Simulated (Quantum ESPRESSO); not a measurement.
**AlGaN2 ([0001] superlattice of 3 + 3 bilayers, cell built by hand): band edges, effective masses and transport**

Aim: where do the bands of AlGaN2 ([0001] superlattice of 3 + 3 bilayers, cell built by hand) have their extrema, how heavy are electrons and holes, and what Seebeck coefficient follows?

Main program and level: Quantum ESPRESSO 7.5; DFT PBEsol, scalar-relativistic, plane waves, GBRV ultrasoft pseudopotentials.

The structure was built from a prototype and need not be the compound's stable phase.

**1. Starting point**

It takes space group P3m1 (No. 156, trigonal). The conventional cell has a = 3.150 Å, b = 3.150 Å, c = 15.309 Å, α = 90.00°, β = 90.00°, γ = 120.00°. Nearest to Ga lie 4 N at 1.91 to 1.93 Å. Ga has 4 N at 1.91 to 1.93 Å nearest. Nearest to Al lie 4 N at 1.91 to 1.93 Å. Nearest to Al lie 4 N at 1.91 to 1.93 Å. Farther neighbours and most contacts between anions are not listed.

**2. A first look on a coarse mesh**

A cheap first run: it tells metal from semiconductor and sets the mesh and the occupations of what follows.

File probe.in:

```
&control
   calculation = 'scf'
   prefix = 'x'
   outdir = './tmp'
   pseudo_dir = './pseudo'
   tprnfor = .true.
   tstress = .true.
   verbosity = 'high'
/
&system
   ibrav = 0
   nat = 12
   ntyp = 3
   ecutwfc = 45.0
   ecutrho = 270.0
   occupations = 'smearing'
   smearing = 'gaussian'
   degauss = 0.01
/
&electrons
   conv_thr = 1.0d-07
   mixing_beta = 0.7
   electron_maxstep = 100
/
ATOMIC_SPECIES
 Ga     69.7230  Ga.upf
 Al     26.9815  Al.upf
 N      14.0070  N.upf
CELL_PARAMETERS angstrom
     3.150000000    0.000000000    0.000000000
    -1.575000000    2.727980000    0.000000000
     0.000000000    0.000000000   15.309000000
ATOMIC_POSITIONS crystal
 Ga     0.333333000   0.666667000   0.000000000
 Ga     0.666667000   0.333333000   0.166667000
 Ga     0.333333000   0.666667000   0.333333000
 Al     0.666667000   0.333333000   0.500000000
 Al     0.333333000   0.666667000   0.666667000
 Al     0.666667000   0.333333000   0.833333000
 N      0.333333000   0.666667000   0.125000000
 N      0.666667000   0.333333000   0.291667000
 N      0.333333000   0.666667000   0.458333000
 N      0.666667000   0.333333000   0.625000000
 N      0.333333000   0.666667000   0.791667000
 N      0.666667000   0.333333000   0.958333000
K_POINTS automatic
 6 6 2 0 0 0
```

On the command line:

```sh
$ OMP_NUM_THREADS=1 mpirun -n 4 pw.x -nk 4 -in probe.in > probe.out
```

Output:

```text
Program PWSCF v.7.5

     This program is part of the open-source Quantum ESPRESSO suite
     for quantum simulation of materials; please cite
         "P. Giannozzi et al., J. Phys.:Condens. Matter 21 395502 (2009);
         "P. Giannozzi et al., J. Phys.:Condens. Matter 29 465901 (2017);
         "P. Giannozzi et al., J. Chem. Phys. 152 154105 (2020);
     in publications or presentations arising from this work. More details at

     Message from routine setup:
     using ibrav=0 with symmetry is DISCOURAGED, use correct ibrav instead

     G-vector sticks info
     --------------------
     sticks:   dense  smooth     PW     G-vecs:    dense   smooth      PW
     Sum         661     439    139                66535    36141    6015

     Using Slab Decomposition

     bravais-lattice index     =            0
     lattice parameter (alat)  =       5.9526  a.u.
     unit-cell volume          =     887.7592 (a.u.)^3
     number of atoms/cell      =           12
     number of atomic types    =            3
     number of electrons       =        96.00
     number of Kohn-Sham states=           58
     kinetic-energy cutoff     =      45.0000  Ry
     charge density cutoff     =     270.0000  Ry
     scf convergence threshold =      1.0E-07
     mixing beta               =       0.7000
     number of iterations used =            8  plain     mixing
     Exchange-correlation= SLA  PW   PSX  PSC
                           (   1   4  10   8   0   0   0)

     celldm(1)=   5.952637  celldm(2)=   0.000000  celldm(3)=   0.000000
     celldm(4)=   0.000000  celldm(5)=   0.000000  celldm(6)=   0.000000

     crystal axes: (cart. coord. in units of alat)
               a(1) = (   1.000000   0.000000   0.000000 )
               a(2) = (  -0.500000   0.866025   0.000000 )
               a(3) = (   0.000000   0.000000   4.860000 )

     reciprocal axes: (cart. coord. in units 2 pi/alat)
               b(1) = (  1.000000  0.577350 -0.000000 )
               b(2) = (  0.000000  1.154701  0.000000 )
               b(3) = (  0.000000 -0.000000  0.205761 )

     PseudoPot. # 1 for Ga read from file:
     ./pseudo/Ga.upf
     Pseudo is Ultrasoft + core correction, Zval = 19.0
     Using radial grid of  871 points,  6 beta functions with:
                l(1) =   0
                l(2) =   0
                l(3) =   1
                l(4) =   1
                l(5) =   2
                l(6) =   2
     Q(r) pseudized with  8 coefficients,  rinner =    1.250   1.250   1.250
                                                       1.250   1.250

     PseudoPot. # 2 for Al read from file:
     ./pseudo/Al.upf
     Pseudo is Ultrasoft + core correction, Zval =  3.0
     Using radial grid of  893 points,  3 beta functions with:
                l(1) =   0
                l(2) =   1
                l(3) =   2
     Q(r) pseudized with  8 coefficients,  rinner =    0.900   0.900   0.900
                                                       0.900   0.900

     PseudoPot. # 3 for N  read from file:
     ./pseudo/N.upf
     Pseudo is Ultrasoft + core correction, Zval =  5.0
     Using radial grid of  729 points,  4 beta functions with:
                l(1) =   0
                l(2) =   0
                l(3) =   1
                l(4) =   1
     Q(r) pseudized with  8 coefficients,  rinner =    0.900   0.900   0.900

     atomic species   valence    mass     pseudopotential
     Ga               19.00    69.72300     Ga( 1.00)
     Al                3.00    26.98150     Al( 1.00)
     N                 5.00    14.00700     N ( 1.00)

      6 Sym. Ops. (no inversion) found

                                    s                        frac. trans.

      isym =  1     identity

 cryst.   s( 1) = (     1          0          0      )
                  (     0          1          0      )
                  (     0          0          1      )

 cart.    s( 1) = (  1.0000000  0.0000000  0.0000000 )
                  (  0.0000000  1.0000000  0.0000000 )
                  (  0.0000000  0.0000000  1.0000000 )

      isym =  2     120 deg rotation - cryst. axis [0,0,1]

 cryst.   s( 2) = (     0          1          0      )
                  (    -1         -1          0      )
                  (     0          0          1      )

 cart.    s( 2) = ( -0.5000000 -0.8660254  0.0000000 )
                  (  0.8660254 -0.5000000  0.0000000 )
                  (  0.0000000  0.0000000  1.0000000 )

      isym =  3     120 deg rotation - cryst. axis [0,0,-1]

 cryst.   s( 3) = (    -1         -1          0      )
                  (     1          0          0      )
                  (     0          0          1      )

 cart.    s( 3) = ( -0.5000000  0.8660254  0.0000000 )
                  ( -0.8660254 -0.5000000  0.0000000 )
                  (  0.0000000  0.0000000  1.0000000 )

      isym =  4     inv. 180 deg rotation - cart. axis [1,0,0]

 cryst.   s( 4) = (    -1          0          0      )
                  (     1          1          0      )
                  (     0          0          1      )

 cart.    s( 4) = ( -1.0000000  0.0000000  0.0000000 )
                  (  0.0000000  1.0000000  0.0000000 )
                  (  0.0000000  0.0000000  1.0000000 )

      isym =  5     inv. 180 deg rotation - cryst. axis [0,1,0]

 cryst.   s( 5) = (     1          1          0      )
                  (     0         -1          0      )
                  (     0          0          1      )

 cart.    s( 5) = (  0.5000000  0.8660254  0.0000000 )
                  (  0.8660254 -0.5000000  0.0000000 )
                  (  0.0000000  0.0000000  1.0000000 )

      isym =  6     inv. 180 deg rotation - cryst. axis [1,1,0]

 cryst.   s( 6) = (     0         -1          0      )
                  (    -1          0          0      )
                  (     0          0          1      )

 cart.    s( 6) = (  0.5000000 -0.8660254  0.0000000 )
                  ( -0.8660254 -0.5000000  0.0000000 )
                  (  0.0000000  0.0000000  1.0000000 )

   Cartesian axes

     site n.     atom                  positions (alat units)
         1        Ga     tau(   1) = (  -0.0000005   0.5773506   0.0000000  )
         2        Ga     tau(   2) = (   0.5000005   0.2886748   0.8100016  )
         3        Ga     tau(   3) = (  -0.0000005   0.5773506   1.6199984  )
         4        Al     tau(   4) = (   0.5000005   0.2886748   2.4300000  )
         5        Al     tau(   5) = (  -0.0000005   0.5773506   3.2400016  )
         6        Al     tau(   6) = (   0.5000005   0.2886748   4.0499984  )
[...]
17.0345  17.7798

     occupation numbers
[...]
0.0000   0.0000

          k = 0.0000 0.3849-0.1029 (  4530 PWs)   bands (ev):

[...]
17.3809  17.5984

     occupation numbers
[...]
0.0000   0.0000

          k = 0.0000-0.5774 0.0000 (  4506 PWs)   bands (ev):

[...]
17.1227  17.7120

     occupation numbers
[...]
0.0000   0.0000

          k = 0.0000-0.5774-0.1029 (  4524 PWs)   bands (ev):

[...]
occupation numbers
[...]
k = 0.1667 0.2887 0.0000 (  4533 PWs)   bands (ev):

[...]
occupation numbers
[...]
k = 0.1667 0.2887-0.1029 (  4546 PWs)   bands (ev):

[...]
occupation numbers
[...]
k = 0.1667 0.4811 0.0000 (  4512 PWs)   bands (ev):

[...]
17.0840  17.7917

     occupation numbers
[...]
0.0000   0.0000

          k = 0.1667 0.4811-0.1029 (  4504 PWs)   bands (ev):

[...]
17.4329  17.6289

     occupation numbers
[...]
0.0000   0.0000

          k = 0.3333 0.5774 0.0000 (  4446 PWs)   bands (ev):

[...]
16.9444  17.5539

     occupation numbers
[...]
0.0000   0.0000

          k = 0.3333 0.5774-0.1029 (  4458 PWs)   bands (ev):

[...]
13.8607  14.4527  15.8320  15.9854  16.0421  16.1851  16.9162  16.9663
    17.0672  17.5602

     occupation numbers
     1.0000   1.0000   1.0000   1.0000   1.0000   1.0000   1.0000   1.0000
     1.0000   1.0000   1.0000   1.0000   1.0000   1.0000   1.0000   1.0000
     1.0000   1.0000   1.0000   1.0000   1.0000   1.0000   1.0000   1.0000
     1.0000   1.0000   1.0000   1.0000   1.0000   1.0000   1.0000   1.0000
     1.0000   1.0000   1.0000   1.0000   1.0000   1.0000   1.0000   1.0000
     1.0000   1.0000   1.0000   1.0000   1.0000   1.0000   1.0000   1.0000
     0.0000   0.0000   0.0000   0.0000   0.0000   0.0000   0.0000   0.0000
     0.0000   0.0000

     the Fermi energy is    10.3662 ev

!    total energy              =   -1386.40981662 Ry
     estimated scf accuracy    <       0.00000005 Ry
     smearing contrib. (-TS)   =      -0.00000000 Ry
     internal energy E=F+TS    =   -1386.40981662 Ry

     The total energy is F=E-TS. E is the sum of the following terms:
     one-electron contribution =   -2258.74497609 Ry
     hartree contribution      =    1179.99565165 Ry
     xc contribution           =    -189.78121217 Ry
     ewald contribution        =    -117.87928001 Ry

     convergence has been achieved in  22 iterations

     Forces acting on atoms (cartesian axes, Ry/au):

     atom    1 type  1   force =     0.00000000    0.00000000   -0.00826310
     atom    2 type  1   force =     0.00000000   -0.00000000   -0.00915416
     atom    3 type  1   force =     0.00000000    0.00000000   -0.00582796
     atom    4 type  2   force =     0.00000000    0.00000000   -0.00910519
     atom    5 type  2   force =     0.00000000    0.00000000   -0.00891139
     atom    6 type  2   force =     0.00000000    0.00000000   -0.01273174
     atom    7 type  3   force =     0.00000000    0.00000000    0.00880739
     atom    8 type  3   force =     0.00000000    0.00000000    0.00833238
     atom    9 type  3   force =     0.00000000   -0.00000000    0.04574805
     atom   10 type  3   force =     0.00000000   -0.00000000    0.00920260
     atom   11 type  3   force =     0.00000000    0.00000000    0.00913759
     atom   12 type  3   force =     0.00000000    0.00000000   -0.02723448
     The non-local contrib.  to forces
     atom    1 type  1   force =     0.00000000    0.00000000   -0.04815759
     atom    2 type  1   force =     0.00000000    0.00000000   -0.03284063
     atom    3 type  1   force =     0.00000000   -0.00000000   -0.01793618
     atom    4 type  2   force =     0.00000000    0.00000000   -0.01670066
[...]
The ionic contribution  to forces
[...]
The local contribution  to forces
[...]
The core correction contribution to forces
[...]
The Hubbard contrib.    to forces
[...]
The SCF correction term to forces
[...]
atom    5 type  2   force =    -0.00000000    0.00000000   -0.00013707
     atom    6 type  2   force =    -0.00000000    0.00000000    0.00009273
     atom    7 type  3   force =    -0.00000000    0.00000000   -0.00001494
     atom    8 type  3   force =     0.00000000   -0.00000000    0.00003382
     atom    9 type  3   force =    -0.00000000    0.00000000   -0.00003835
     atom   10 type  3   force =    -0.00000000    0.00000000   -0.00027006
     atom   11 type  3   force =    -0.00000000    0.00000000    0.00006500
     atom   12 type  3   force =    -0.00000000    0.00000000    0.00021945

     Total force =     0.060500     Total SCF correction =     0.000619

     Computing stress (Cartesian axis) and pressure

          total   stress  (Ry/bohr**3)                   (kbar)     P=       -5.48
  -0.00008026  -0.00000000   0.00000000          -11.81       -0.00        0.00
   0.00000000  -0.00008026   0.00000000            0.00      -11.81        0.00
   0.00000000   0.00000000   0.00004867            0.00        0.00        7.16

     kinetic stress (kbar)  15476.11      0.00      0.00
                                0.00  15476.11     -0.00
                                0.00     -0.00  15474.72

     local   stress (kbar)-209048.87     -0.07     -0.01
                               -0.07-209048.95      0.00
                               -0.01      0.00 202461.47

     nonloc. stress (kbar)   6419.83     -0.00      0.00
                                0.00   6419.83     -0.00
                                0.00     -0.00   6423.95

     hartree stress (kbar) 133458.87      0.00     -0.00
                                0.00 133458.87     -0.00
                               -0.00     -0.00 -71387.96

     exc-cor stress (kbar)  -3180.57      0.00     -0.00
                                0.00  -3180.57      0.00
                               -0.00      0.00  -3179.75

     corecor stress (kbar)  -5508.74     -0.00      0.00
                               -0.00  -5508.74     -0.00
                                0.00     -0.00  -5509.02

     ewald   stress (kbar)  62371.55      0.09      0.01
                                0.09  62371.65     -0.00
                                0.01     -0.00-144276.25

     hubbard stress (kbar)      0.00      0.00      0.00
                                0.00      0.00      0.00
                                0.00      0.00      0.00

     DFT-D   stress (kbar)      0.00      0.00      0.00
                                0.00      0.00      0.00
                                0.00      0.00      0.00

     XDM     stress (kbar)      0.00      0.00      0.00
                                0.00      0.00      0.00
                                0.00      0.00      0.00

     dft-nl  stress (kbar)      0.00      0.00      0.00
                                0.00      0.00      0.00
                                0.00      0.00      0.00

     TS-vdW  stress (kbar)      0.00      0.00      0.00
                                0.00      0.00      0.00
                                0.00      0.00      0.00

     MDB     stress (kbar)      0.00      0.00      0.00
                                0.00      0.00      0.00
                                0.00      0.00      0.00

     3D-RISM stress (kbar)      0.00      0.00      0.00
                                0.00      0.00      0.00
                                0.00      0.00      0.00

     Writing all to output data dir ./tmp/x.save/ :
     XML data file, charge density, pseudopotentials, collected wavefunctions

   JOB DONE.
```

The job ended after 2.1 min (4 MPI ranks of Arm Neoverse N1, shared host; peak memory 0.17 GiB; 8.4 min of CPU time).

A gap read on the k-mesh alone can miss the band edges.

Numbers from this step:

```yaml
free_energy: -18863.0665 eV
energy_per_atom: -1571.9222 eV
volume_per_atom: 10.96 Å³
pressure: -0.5487 GPa
gap_on_the_ground_state_mesh: 2.630 eV
```

Force by atom:

| atom | x (eV/Å) | y (eV/Å) | z (eV/Å) | size |
| --- | --- | --- | --- | --- |
| Ga1 | 0.00 | 0.00 | -0.21 | 0.21 |
| Ga2 | 0.00 | 0.00 | -0.24 | 0.24 |
| Ga3 | 0.00 | 0.00 | -0.15 | 0.15 |
| Al4 | 0.00 | 0.00 | -0.23 | 0.23 |
| Al5 | 0.00 | 0.00 | -0.23 | 0.23 |
| Al6 | 0.00 | 0.00 | -0.33 | 0.33 |
| N7 | 0.00 | 0.00 | 0.23 | 0.23 |
| N8 | 0.00 | 0.00 | 0.21 | 0.21 |
| N9 | 0.00 | 0.00 | 1.18 | 1.18 |
| N10 | 0.00 | 0.00 | 0.24 | 0.24 |
| N11 | 0.00 | 0.00 | 0.23 | 0.23 |
| N12 | 0.00 | 0.00 | -0.70 | 0.70 |

The cell starts near rest (-0.5 GPa), and the mesh shows a gap of 2.63 eV.

(Part 1 of 7 ends here.)

[Launcher and loader lines and one remark on files are left out of these logs.]

[Logs are printed without paths, hosts, clocks, repeated set-up lines and the standing remarks that a program may print on its own settings, such as how far it seeks lower states.]

[Hosts, paths, dates, database ids (printed as entryN), source tags and the programs' standing remarks are cut or masked in the printed files.]
